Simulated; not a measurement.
## PtSe2 monolayer (2H): optical mode 6 A1' to A1 against strain, fitted and tested on a withheld row

System: PtSe2 monolayer (2H), 1 Pt and 2 Se in the cell.

Method: DFT PBE, scalar-relativistic, plane waves, PAW; PAW set soft_1. Settings shared by all rows: cutoff 420 eV. The width is clamped, so the contraction across the strain that a free sheet shows is left out. These are harmonic frequencies at zero temperature: anharmonic shifts, linewidths and thermal expansion are left out. Spin-orbit coupling is left out, which can matter for the heavy elements here. The starting cell was built on a prototype and not taken from a measurement. Only the zone centre was solved, so an instability at another wavevector cannot show here.

Optical modes are counted from below at rest and tracked from member to member by their patterns, and modes that stay within 0.3 cm⁻¹ of each other stand once; the cell is clamped and the atoms are relaxed; all runs use 15×15×1 k points and Methfessel-Paxton smearing of 0.2 eV.

The table, with one value held back:

| strain (%) | optical mode 6 A1' to A1 (cm⁻¹) |
| --- | --- |
| -3 | ? |
| -2 | 193.44 |
| -1 | 192.83 |
| 0 | 192.04 |
| 1 | 191.31 |
| 2 | 190.69 |
| 3 | 190.04 |
| 4 | 189.38 |
| 5 | 188.81 |

Q: Choose a law, fit it, and give the withheld optical mode 6 A1' to A1 (strain = -3 %).

**Law.** A mode that keeps its pattern shifts smoothly with strain, linearly at first; a cubic holds the slope and its change. In symbols, ω = c0 + c1 x + c2 x² + c3 x³, x in %, with optical mode 6 A1' to A1 in cm⁻¹.

**Fit.** Least squares on 8 rows gives c0 = 192.06, c1 = -0.70513, c2 = 0.0022835 and c3 = 0.0017677.

| strain (%) | computed | fit | computed − fit |
| --- | --- | --- | --- |
| -2 | 193.44 | 193.465 | -0.025 |
| -1 | 192.83 | 192.766 | 0.064 |
| 0 | 192.04 | 192.060 | -0.020 |
| 1 | 191.31 | 191.359 | -0.049 |
| 2 | 190.69 | 190.673 | 0.017 |
| 3 | 190.04 | 190.013 | 0.027 |
| 4 | 189.38 | 189.389 | -0.009 |
| 5 | 188.81 | 188.812 | -0.002 |

At zero strain the mode shifts by -0.705 cm⁻¹, or -0.367 %, for each percent of strain.

**Prediction.** At strain = -3 % the law predicts 194.148 cm⁻¹. The computed value is 193.60 cm⁻¹, 0.548 below the prediction (0.3 % of it). The row lies beyond the fitted rows, so this is an extrapolation. The miss is 17 times the rms residual of the fit, 0.033.

So the prediction fails: the law follows the fitted rows but not this one.

Measured cost of this study's runs, whether or not they are used above (PBE, PtSe2, 3 atoms, cutoff 420 eV), all on 4 threads of Arm Neoverse V1, shared host:

| run | k-mesh | runs | wall time |
| --- | --- | --- | --- |
| cell relaxation | 6×6×1 | 1 | 11 s |
| cell relaxation | 15×15×1 | 2 | 42 to 45 s each |
| DFPT phonons | 15×15×1 | 9 | 3.4 to 4.7 min each |
| relaxation of atoms | 15×15×1 | 8 | 78 to 89 s each |

[Hosts, paths, dates, database ids (printed as entryN), source tags and the programs' standing remarks are cut or masked in the printed files.]
